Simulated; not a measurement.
## Simulated STM of Rh(110)-(3x1)-Ag surface alloy

What would an STM show on Rh(110)-(3x1)-Ag surface alloy at several biases?

Program: an electronic-structure code. Level of theory: plane-wave DFT, PBE, built-in PAW, in the first sound run; inputs show where later runs differ. Results are calculated unless marked as measured.

### 1. The starting structure

The cell holds 15 atoms: 14 Rh and 1 Ag. Cell: a = 3.800 Å, b = 8.061 Å, c = 22.722 Å, α = 90.0°, β = 90.0°, γ = 90.0°. Vacuum lies along c.

### 2. Relaxation

The structure is relaxed first, because levels and dipoles at a surface follow the positions of the outer atoms.

input.yaml

```yaml
crystal:
  lattice:
    - [3.8, 0.0, 0.0]
    - [0.0, 8.0610173055, 0.0]
    - [0.0, 0.0, 22.722011537]
  atoms:
    - { symbol: Rh, position: [0.0, 0.0, 0.3740865982] }
    - { symbol: Rh, position: [0.0, 0.33333333, 0.3740865982] }
    - { symbol: Rh, position: [0.0, 0.66666667, 0.3740865982] }
    - { symbol: Rh, position: [0.5, 0.16666667, 0.4332144127] }
    - { symbol: Rh, position: [0.5, 0.5, 0.4332144127] }
    - { symbol: Rh, position: [0.5, 0.83333333, 0.4332144127] }
    - { symbol: Rh, position: [0.0, 0.0, 0.4923422273] }
    - { symbol: Rh, position: [0.0, 0.33333333, 0.4923422273] }
    - { symbol: Rh, position: [0.0, 0.66666667, 0.4923422273] }
    - { symbol: Rh, position: [0.5, 0.16666667, 0.5514700418] }
    - { symbol: Rh, position: [0.5, 0.5, 0.5514700418] }
    - { symbol: Rh, position: [0.5, 0.83333333, 0.5514700418] }
    - { symbol: Rh, position: [0.0, 0.0, 0.6105978564] }
    - { symbol: Rh, position: [0.0, 0.33333333, 0.6105978564] }
    - { symbol: Ag, position: [0.0, 0.66666667, 0.6259134018] }
kpoints:
  mp_grid: { grid: [7, 4, 1] }
hamiltonian:
  xc: pbe
scf:
  occupations: { method: fermi_dirac, width: 0.1 }
  convergence: { dr2_threshold: 1.0e-08 }
efield:
  axis: 3
  dipole_correction: true
  ramp_position: 0.97
  ramp_width: 0.06
relax:
  f_tol: 0.015
  max_steps: 90
  constraints: [{ sites: [0, 1, 2, 3, 4, 5] }]
output:
  write_potential: true
  write_density: true
  volumetric_format: npy
```

The run is started by

```bash
> dft run input.yaml --threads 4 --pin off --max-ram 6144MiB --backend cpu --events-out ev --progress --plain --runs-dir out
```

Then come: images and spectra; varying the input; A changed input. Settings of the main run: cutoff 420 eV, 16×8×1 k-mesh, Fermi-Dirac occupations, smearing width 0.05 eV, surface Rh(110)-(3x1)-Ag surface alloy, biases (-0.2, -0.7, -1.5, 0.2, 0.7, 1.5) V, heights (3, 5) Å, PAW set soft 2.

What does the calculation give for the filled states, sample bias -0.7 V, setpoint the mean density at 3 Å?

An odd count of 257 valence electrons without spin polarisation leaves states at the Fermi level. The bright spots lie over Ag in the filled states and over Rh or, by bias and height, over a site between the upper atoms or, by bias and height, over Ag in the empty states, with corrugations from 0.10 to 0.48 Å. Between 3 and 5 Å the density falls as exp(−2κz) with κ from 1.05 to 1.22 Å⁻¹, so the current drops by a factor of 8.2 to 11 per ångström.

| Item | Value |
| --- | --- |
| work function | 4.51 eV |
| filled states, sample bias -0.2 V, setpoint the mean density at 3 Å | corrugation 0.32 Å, highest over Ag |
| filled states, sample bias -0.7 V, setpoint the mean density at 3 Å | corrugation 0.48 Å, highest over Ag |
| filled states, sample bias -1.5 V, setpoint the mean density at 3 Å | corrugation 0.45 Å, highest over Ag |
| filled states, sample bias -1.5 V, setpoint the mean density at 5 Å | corrugation 0.22 Å, highest over Ag |
| empty states, sample bias +0.2 V, setpoint the mean density at 3 Å | corrugation 0.40 Å, highest over Rh |
| empty states, sample bias +0.2 V, setpoint the mean density at 5 Å | corrugation 0.21 Å, highest 1.3 Å off the nearest upper atom (Rh) |
| empty states, sample bias +0.7 V, setpoint the mean density at 3 Å | corrugation 0.32 Å, highest over Rh |
| empty states, sample bias +0.7 V, setpoint the mean density at 5 Å | corrugation 0.11 Å, highest over Ag |
| empty states, sample bias +1.5 V, setpoint the mean density at 3 Å | corrugation 0.32 Å, highest over Ag |
| empty states, sample bias +1.5 V, setpoint the mean density at 5 Å | corrugation 0.11 Å, highest over Ag |

The Tersoff-Hamann model takes an s-wave tip and leaves out forces between tip and sample. The in-plane cell was held at the value typed in, not relaxed. Spin-orbit coupling is left out, which matters for the bands of elements this heavy.

Measured cost of this study's runs, whether or not they are used above (PBE, AgRh14, 15 atoms), all on 4 threads of Intel Xeon Platinum 8375C at 2.90GHz (Ice Lake), shared host:

| run | k-mesh | cutoff | wall time |
| --- | --- | --- | --- |
| relaxation of atoms | 7×4×1 | 420 eV | 2 min |
| SCF and DOS | 16×8×1 | 420 eV | 2.2 min |
| SCF (altered settings) | 4×2×1 | 420 eV | 15 s |
| SCF (altered settings) | 16×8×1 | 200 eV | 58 s |

[Logs are printed without paths, hosts, clocks, repeated set-up lines and the standing remarks that a program may print on its own settings, such as how far it seeks lower states.]

[Hosts, paths, dates, database ids (printed as entryN), source tags and the programs' standing remarks are cut or masked in the printed files.]
